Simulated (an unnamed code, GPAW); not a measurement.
# Alpha-Al2Se3 ferroelectric layer monolayer: converging a work function, part 2 of 3

Aim: the settings at which the work function of alpha-Al2Se3 ferroelectric layer monolayer stops moving. Where a layer proves gapped, the work function hangs on where the smearing puts the Fermi level, and the band edges take its place.

GPAW 26.7.0 and the unnamed code; unnamed-code plane waves; layer without images along its normal, relaxation of atoms and in-plane cell (the session's first sound run).

So far. Step 2 (Relaxing the atoms): The relaxation lowered the energy of the cell by 0.147 eV.

## Step 3: Plane waves, PBE

With the geometry fixed, the planar mean of the potential gives the vacuum level on each side.

This step: GPAW, PAW setups; slab in vacuum (GPAW 26.7.0).

The cell differs from the one that the last finished run ended in (c 37.024 → 20.266 Å).

Input file run.py:

```python
import json
import numpy as np
from ase import Atoms
from gpaw import GPAW, PW

slab = Atoms(
    ['Se', 'Al', 'Se', 'Al', 'Se'],
    positions=[
        [0.00000, -0.00000, 7.00000],
        [-0.00000, 2.18704, 8.13288],
        [-0.00000, 2.18704, 10.46111],
        [1.89404, 1.09352, 12.04411],
        [0.00000, -0.00000, 13.26585]],
    cell=[[3.78807, -0.0, -0.0], [-1.89404, 3.28057, -0.0], [-0.0, -0.0, 20.2659]],
    pbc=[True, True, False])

slab.calc = GPAW(mode=PW(400), xc='PBE', kpts={'size': (9, 9, 1), 'gamma': True},
                 occupations={'name': 'fermi-dirac', 'width': 0.05}, nbands='140%',
                 convergence={'density': 1e-05}, maxiter=200,
                 poissonsolver={'dipolelayer': 'xy'},
                 symmetry={'tolerance': 1e-3}, txt='slab.txt')
result = {}
energy = slab.get_potential_energy()
fermi = slab.calc.get_fermi_level()
v = slab.calc.get_electrostatic_potential().mean((0, 1)) - fermi
n = slab.calc.get_pseudo_density().mean((0, 1))
L = slab.cell[2, 2]
z = np.arange(len(v)) * L / len(v)
low, high = slab.positions[:, 2].min(), slab.positions[:, 2].max()
below, above = np.interp([low - 4.8, high + 4.8], z, v)
slopes = [np.interp(x, z, np.gradient(v, z)) for x in (low - 4.8, high + 4.8)]
eps = np.array([[slab.calc.get_eigenvalues(k, s) for k in range(len(slab.calc.get_ibz_k_points()))]
                for s in range(slab.calc.get_number_of_spins())]) - fermi
top, bottom = eps[eps < 0].max(), eps[eps > 0].min()
dipole = slab.get_dipole_moment()[2]
print(f'energy {energy:.4f} eV, Fermi level {fermi:.4f} eV, dipole {dipole:.5f} e A')
print(f'potential 4.8 A off the faces, from the Fermi level: lower {below:.4f} eV, upper {above:.4f} eV')
print(f'slope of the potential there: lower {slopes[0]:.5f}, upper {slopes[1]:.5f} eV/A')
print(f'nearest levels on the mesh: {top:.4f} and {bottom:.4f} eV')
print('magnetic moment', round(slab.get_magnetic_moment(), 3))
result.update(energy=energy, fermi=fermi, dipole=dipole, below=below, above=above, slopes=slopes, edges=[top, bottom],
              z=z.tolist(), v=v.tolist(), n=n.tolist(), positions=slab.positions.tolist(),
              forces=slab.get_forces(apply_constraint=False).tolist(), moments=slab.get_magnetic_moments().tolist())
json.dump(result, open('result.json', 'w'))
```

Launch:

```bash
OMP_NUM_THREADS=1 OPENBLAS_NUM_THREADS=1 python run.py
```

Log:

```text
energy -22.0060 eV, Fermi level -0.0143 eV, dipole -0.11836 e A
potential 4.8 A off the faces, from the Fermi level: lower 3.8894 eV, upper 5.6164 eV
slope of the potential there: lower -0.00009, upper 0.00013 eV/A
nearest levels on the mesh: -0.8613 and 0.8541 eV
magnetic moment 0.0
```

This step gave:

- dipole along the normal: -0.1184 e·Å
- levels nearest the Fermi level on the mesh: -0.8613, 0.8541 eV from the Fermi level
- upper work function: 5.616 eV
- lower work function: 3.889 eV
- upper ionisation energy: 6.478 eV

The electrostatic potential energy of an electron (without an applied field's), less the Fermi level, planar mean oscillates, so the rows of the table below give means over windows of 1 Å about each position, cut where the curve ends. Its maxima inside the range that stand out by 2 % of the span (Å: eV): 7.7: -9.03, 9.4: 1.49, 11.3: -2.95, 12.6: -6.29, 18.5: 5.62. Its minima: 7.1: -17.0, 8.0: -9.90, 10.4: -14.6, 12.0: -8.32, 13.2: -14.9.

The electrostatic potential energy of an electron (without an applied field's), less the Fermi level, planar mean by z; means over each step:

```csv
z (Å),"electrostatic potential energy of an electron (without an applied field's), less the Fermi level, planar mean (eV)"
0,4.21
1,3.89
2,3.89
3,3.89
4,3.88
5,3.73
6,0.782
7,-13.0
8,-9.03
9,-0.860
10,-5.89
11,-6.72
12,-6.88
13,-10.8
14,-0.575
15,5.26
16,5.60
17,5.62
18,5.62
19,5.62
20,5.49
```

Table of pseudo valence density, planar mean by z:

z (Å), pseudo valence density, planar mean (e/Å³) and a bar from the least value:
```
     0.00      0.000 
     0.63      0.000 
     1.06      0.000 
     1.69      0.000 
     2.11      0.000 
     2.74      0.000 
     3.17      0.000 
     3.80      0.000 
     4.43      0.001 
     4.86      0.004 
     5.49      0.024 ##
     5.91      0.081 #######
     6.54      0.301 ##########################
     6.97      0.192 ################
     7.60      0.352 ##############################
     8.23      0.120 ##########
     8.66      0.105 #########
     9.29      0.124 ###########
     9.71      0.212 ##################
    10.34      0.204 #################
    10.77      0.332 ############################
    11.40      0.206 ##################
    11.82      0.138 ############
    12.46      0.276 ########################
    13.09      0.277 ########################
    13.51      0.274 #######################
    14.14      0.140 ############
    14.57      0.044 ####
    15.20      0.007 #
    15.62      0.002 
    16.25      0.000 
    16.89      0.000 
    17.31      0.000 
    17.94      0.000 
    18.37      0.000 
    19.00      0.000 
    19.42      0.000 
    20.05      0.000
```

The layer is gapped, so the Fermi level lies somewhere inside the gap, set by smearing and numerics, and these work functions are no property of the material; the band edges below the vacuum level are. The potential is flat to 1.3e-4 eV/Å where it is read, so the vacuum is wide enough. The geometry is the other program's minimum; here the largest force on a free atom is 0.030 eV/Å.

## Step 4: Cutoff 200

The cutoff limits how sharply the smooth valence waves can vary, which tells mostly near the atoms.

run.py, as its differences from that of step 3:

```diff
@@ -16,3 +16,3 @@
 
-slab.calc = GPAW(mode=PW(400), xc='PBE', kpts={'size': (9, 9, 1), 'gamma': True},
+slab.calc = GPAW(mode=PW(200), xc='PBE', kpts={'size': (9, 9, 1), 'gamma': True},
                  occupations={'name': 'fermi-dirac', 'width': 0.05}, nbands='140%',
```

Log:

```text
energy -21.7673 eV, Fermi level -0.0133 eV, dipole -0.11882 e A
potential 4.8 A off the faces, from the Fermi level: lower 3.8893 eV, upper 5.6230 eV
slope of the potential there: lower -0.00010, upper 0.00037 eV/A
nearest levels on the mesh: -0.8638 and 0.8577 eV
magnetic moment 0.0
```

The run finished. A setting was moved off its sound value on purpose, so it serves as a test and not as the result.

The fault put into the input: a cutoff under that of the base run: the energy of the cell lies 0.24 eV from the base value, and the gap on the mesh is 1.72 eV against 1.72 (ecut = 200).

Side by side:

```csv
quantity,this run,sound run,difference
dipole along the normal (e·Å),-0.11882,-0.11836,-4.5e-4
upper work function (eV),5.6230,5.6164,0.00664
lower work function (eV),3.8893,3.8894,-1.3e-4
upper ionisation energy (eV),6.4868,6.4777,0.00914
```

## Step 5: Cutoff 300

The cutoff limits how sharply the smooth valence waves can vary, which tells mostly near the atoms.

run.py, as its differences from that of step 4:

```diff
@@ -16,3 +16,3 @@
 
-slab.calc = GPAW(mode=PW(200), xc='PBE', kpts={'size': (9, 9, 1), 'gamma': True},
+slab.calc = GPAW(mode=PW(300), xc='PBE', kpts={'size': (9, 9, 1), 'gamma': True},
                  occupations={'name': 'fermi-dirac', 'width': 0.05}, nbands='140%',
```

Log:

```text
energy -21.9719 eV, Fermi level -0.0139 eV, dipole -0.11841 e A
potential 4.8 A off the faces, from the Fermi level: lower 3.8885 eV, upper 5.6173 eV
slope of the potential there: lower 0.00005, upper 0.00021 eV/A
nearest levels on the mesh: -0.8620 and 0.8548 eV
magnetic moment 0.0
```

The run finished. A setting was moved off its sound value on purpose, so it serves as a test and not as the result.

The fault put into the input: a cutoff under that of the base run: the energy of the cell lies 0.034 eV from the base value, and the gap on the mesh is 1.72 eV against 1.72 (ecut = 300).

The two runs compared:

```csv
quantity,this run,sound run,difference
dipole along the normal (e·Å),-0.11841,-0.11836,-4.4e-5
upper work function (eV),5.6173,5.6164,9.6e-4
lower work function (eV),3.8885,3.8894,-9.5e-4
upper ionisation energy (eV),6.4793,6.4777,0.00164
```

## Step 6: Cutoff 700: ecut = 700

The cutoff limits how sharply the smooth valence waves can vary, which tells mostly near the atoms.

run.py, as its differences from that of step 5:

```diff
@@ -16,3 +16,3 @@
 
-slab.calc = GPAW(mode=PW(300), xc='PBE', kpts={'size': (9, 9, 1), 'gamma': True},
+slab.calc = GPAW(mode=PW(700), xc='PBE', kpts={'size': (9, 9, 1), 'gamma': True},
                  occupations={'name': 'fermi-dirac', 'width': 0.05}, nbands='140%',
```

Log:

```text
energy -22.0351 eV, Fermi level -0.0140 eV, dipole -0.11830 e A
potential 4.8 A off the faces, from the Fermi level: lower 3.8894 eV, upper 5.6151 eV
slope of the potential there: lower -0.00011, upper 0.00010 eV/A
nearest levels on the mesh: -0.8608 and 0.8538 eV
magnetic moment 0.0
```

This step gave:

```yaml
dipole_along_the_normal: -0.1183 e·Å
levels_nearest_the_fermi_level_on_the_mesh: -0.8608, 0.8538 eV from the Fermi level
upper_work_function: 5.615 eV
upper_ionisation_energy: 6.476 eV
```

The electrostatic potential energy of an electron (without an applied field's), less the Fermi level, planar mean oscillates, so the rows of the table below give means over windows of 0.5 Å about each position, cut where the curve ends. Its maxima inside the range that stand out by 2 % of the span (Å: eV): 7.70: -9.03, 9.40: 1.49, 11.27: -2.96, 12.56: -6.30, 19.70: 5.62. Its minima: 7.05: -17.1, 8.03: -9.91, 10.46: -14.6, 12.08: -8.35, 13.21: -15.0.

The electrostatic potential energy of an electron (without an applied field's), less the Fermi level, planar mean by z; means over each step:

```csv
z (Å),"electrostatic potential energy of an electron (without an applied field's), less the Fermi level, planar mean (eV)"
0.0,4.44
0.5,3.94
1.0,3.89
1.5,3.89
2.0,3.89
2.5,3.89
3.0,3.89
3.5,3.89
4.0,3.88
4.5,3.86
5.0,3.76
5.5,3.34
6.0,1.45
6.5,-5.71
7.0,-15.6
7.5,-10.7
8.0,-9.57
8.5,-5.97
9.0,-0.251
9.5,0.962
10.0,-5.31
10.5,-13.0
11.0,-5.51
11.5,-4.13
12.0,-7.78
12.5,-6.80
13.0,-11.6
13.5,-10.3
14.0,0.452
14.5,4.40
15.0,5.34
15.5,5.55
16.0,5.60
16.5,5.61
17.0,5.61
17.5,5.61
18.0,5.62
18.5,5.62
19.0,5.62
19.5,5.62
20.0,5.38
```

The pseudo valence density, planar mean oscillates, so the rows of the table below give means over windows of 0.5 Å about each position, cut where the curve ends. Its maxima inside the range that stand out by 2 % of the span (Å: e/Å³): 6.65: 0.308, 7.46: 0.384, 10.05: 0.303, 10.86: 0.350, 12.81: 0.378, 13.62: 0.304. Its minima: 6.97: 0.192, 8.92: 0.103, 10.38: 0.190, 12.00: 0.135, 13.29: 0.186.

Pseudo valence density, planar mean against z; means over each step:

```csv
z (Å),"pseudo valence density, planar mean (e/Å³)"
3.0,1.7e-5
3.5,7.3e-5
4.0,3.2e-4
4.5,0.00143
5.0,0.00639
5.5,0.0284
6.0,0.112
6.5,0.263
7.0,0.248
7.5,0.347
8.0,0.193
8.5,0.109
9.0,0.108
9.5,0.164
10.0,0.270
10.5,0.234
11.0,0.309
11.5,0.191
12.0,0.153
12.5,0.288
13.0,0.307
13.5,0.256
14.0,0.196
14.5,0.0593
15.0,0.0136
15.5,0.00304
16.0,6.9e-4
16.5,1.6e-4
17.0,3.5e-5
```

The highest filled level lies 0.861 eV under the Fermi level, so the ionisation energy from the upper face is 5.615 + 0.861 = 6.476 eV, against 6.478 eV in the base run.

## Step 7: K mesh 3×3

The mesh in the plane samples the bands: a metal's Fermi level needs it dense, and band edges must lie on it.

run.py, as its differences from that of step 6:

```diff
@@ -16,3 +16,3 @@
 
-slab.calc = GPAW(mode=PW(700), xc='PBE', kpts={'size': (9, 9, 1), 'gamma': True},
+slab.calc = GPAW(mode=PW(400), xc='PBE', kpts={'size': (3, 3, 1), 'gamma': True},
                  occupations={'name': 'fermi-dirac', 'width': 0.05}, nbands='140%',
```

Log:

```text
energy -21.5168 eV, Fermi level 0.0260 eV, dipole -0.11663 e A
potential 4.8 A off the faces, from the Fermi level: lower 3.8483 eV, upper 5.5500 eV
slope of the potential there: lower -0.00009, upper 0.00012 eV/A
nearest levels on the mesh: -0.9157 and 0.8795 eV
magnetic moment 0.0
```

The run finished with changed settings (kpts = [3, 3]); it serves as a test.

The two runs compared:

```csv
quantity,this run,sound run,difference
dipole along the normal (e·Å),-0.11663,-0.11836,0.00173
upper work function (eV),5.5500,5.6164,-0.0663
lower work function (eV),3.8483,3.8894,-0.0411
upper ionisation energy (eV),6.4657,6.4777,-0.0119
```

The two runs differ clearly in the upper work function: 5.55 eV against 5.62 eV.

## Step 8: K mesh 5×5

The mesh in the plane samples the bands: a metal's Fermi level needs it dense, and band edges must lie on it.

run.py, as its differences from that of step 7:

```diff
@@ -16,3 +16,3 @@
 
-slab.calc = GPAW(mode=PW(400), xc='PBE', kpts={'size': (3, 3, 1), 'gamma': True},
+slab.calc = GPAW(mode=PW(400), xc='PBE', kpts={'size': (5, 5, 1), 'gamma': True},
                  occupations={'name': 'fermi-dirac', 'width': 0.05}, nbands='140%',
```

Log:

```text
energy -21.9752 eV, Fermi level -0.0044 eV, dipole -0.11818 e A
potential 4.8 A off the faces, from the Fermi level: lower 3.8790 eV, upper 5.6032 eV
slope of the potential there: lower -0.00009, upper 0.00013 eV/A
nearest levels on the mesh: -0.9141 and 0.8661 eV
magnetic moment 0.0
```

The run finished with changed settings (kpts = [5, 5]); it serves as a test.

The two runs compared:

```csv
quantity,this run,sound run,difference
dipole along the normal (e·Å),-0.11818,-0.11836,1.8e-4
upper work function (eV),5.6032,5.6164,-0.0131
lower work function (eV),3.8790,3.8894,-0.0104
upper ionisation energy (eV),6.5174,6.4777,0.0397
```

One result that differs is the upper ionisation energy, 6.52 eV against 6.48 eV.

## Step 9: K mesh 14×14: kpts = [14, 14]

The mesh in the plane samples the bands: a metal's Fermi level needs it dense, and band edges must lie on it.

run.py, as its differences from that of step 8:

```diff
@@ -16,3 +16,3 @@
 
-slab.calc = GPAW(mode=PW(400), xc='PBE', kpts={'size': (5, 5, 1), 'gamma': True},
+slab.calc = GPAW(mode=PW(400), xc='PBE', kpts={'size': (14, 14, 1), 'gamma': True},
                  occupations={'name': 'fermi-dirac', 'width': 0.05}, nbands='140%',
```

Log:

```text
energy -22.0064 eV, Fermi level -0.0142 eV, dipole -0.11836 e A
potential 4.8 A off the faces, from the Fermi level: lower 3.8894 eV, upper 5.6163 eV
slope of the potential there: lower -0.00009, upper 0.00013 eV/A
nearest levels on the mesh: -0.8644 and 0.8195 eV
magnetic moment 0.0
```

Numbers from this step:

```
dipole along the normal                    : -0.1184 e·Å
levels nearest the Fermi level on the mesh : -0.8644, 0.8195 eV from the Fermi level
upper work function                        : 5.616 eV
upper ionisation energy                    : 6.481 eV
```

The electrostatic potential energy of an electron (without an applied field's), less the Fermi level, planar mean oscillates, so the rows of the table below give means over windows of 0.5 Å about each position, cut where the curve ends. Its maxima inside the range that stand out by 2 % of the span (Å: eV): 7.71: -9.03, 9.39: 1.49, 11.29: -2.95, 12.56: -6.30, 18.26: 5.62. Its minima: 7.07: -17.0, 8.02: -9.90, 10.45: -14.6, 12.03: -8.32, 13.19: -14.9.

Table of electrostatic potential energy of an electron (without an applied field's), less the Fermi level, planar mean by z; means over each step:

z (Å), electrostatic potential energy of an electron (without an applied field's), less the Fermi level, planar mean (eV) and a bar from the least value:
```
      0.0        4.4 ############################
      0.5        3.9 ############################
      1.0        3.9 ############################
      1.5        3.9 ############################
      2.0        3.9 ############################
      2.5        3.9 ############################
      3.0        3.9 ############################
      3.5        3.9 ############################
      4.0        3.9 ############################
      4.5        3.9 ############################
      5.0        3.8 ###########################
      5.5        3.3 ###########################
      6.0        1.4 ########################
      6.5       -5.7 ##############
      7.0      -15.6 
      7.5      -10.8 #######
      8.0       -9.6 #########
      8.5       -6.0 ##############
      9.0       -0.3 ######################
      9.5        0.9 #######################
     10.0       -5.3 ###############
     10.5      -13.0 ####
     11.0       -5.5 ##############
     11.5       -4.2 ################
     12.0       -7.7 ###########
     12.5       -6.8 ############
     13.0      -11.6 ######
     13.5      -10.3 ########
     14.0        0.4 #######################
     14.5        4.4 ############################
     15.0        5.3 ##############################
     15.5        5.6 ##############################
     16.0        5.6 ##############################
     16.5        5.6 ##############################
     17.0        5.6 ##############################
     17.5        5.6 ##############################
     18.0        5.6 ##############################
     18.5        5.6 ##############################
     19.0        5.6 ##############################
     19.5        5.6 ##############################
     20.0        5.4 ##############################
```

The highest filled level lies 0.864 eV under the Fermi level, so the ionisation energy from the upper face is 5.616 + 0.864 = 6.481 eV, against 6.478 eV in the base run.

(Continued in part 3 of 3.)

[Logs are printed without paths, hosts, clocks, repeated set-up lines and the standing remarks that a program may print on its own settings, such as how far it seeks lower states.]

[Hosts, paths, dates, database ids (printed as entryN), source tags and the programs' standing remarks are cut or masked in the printed files.]
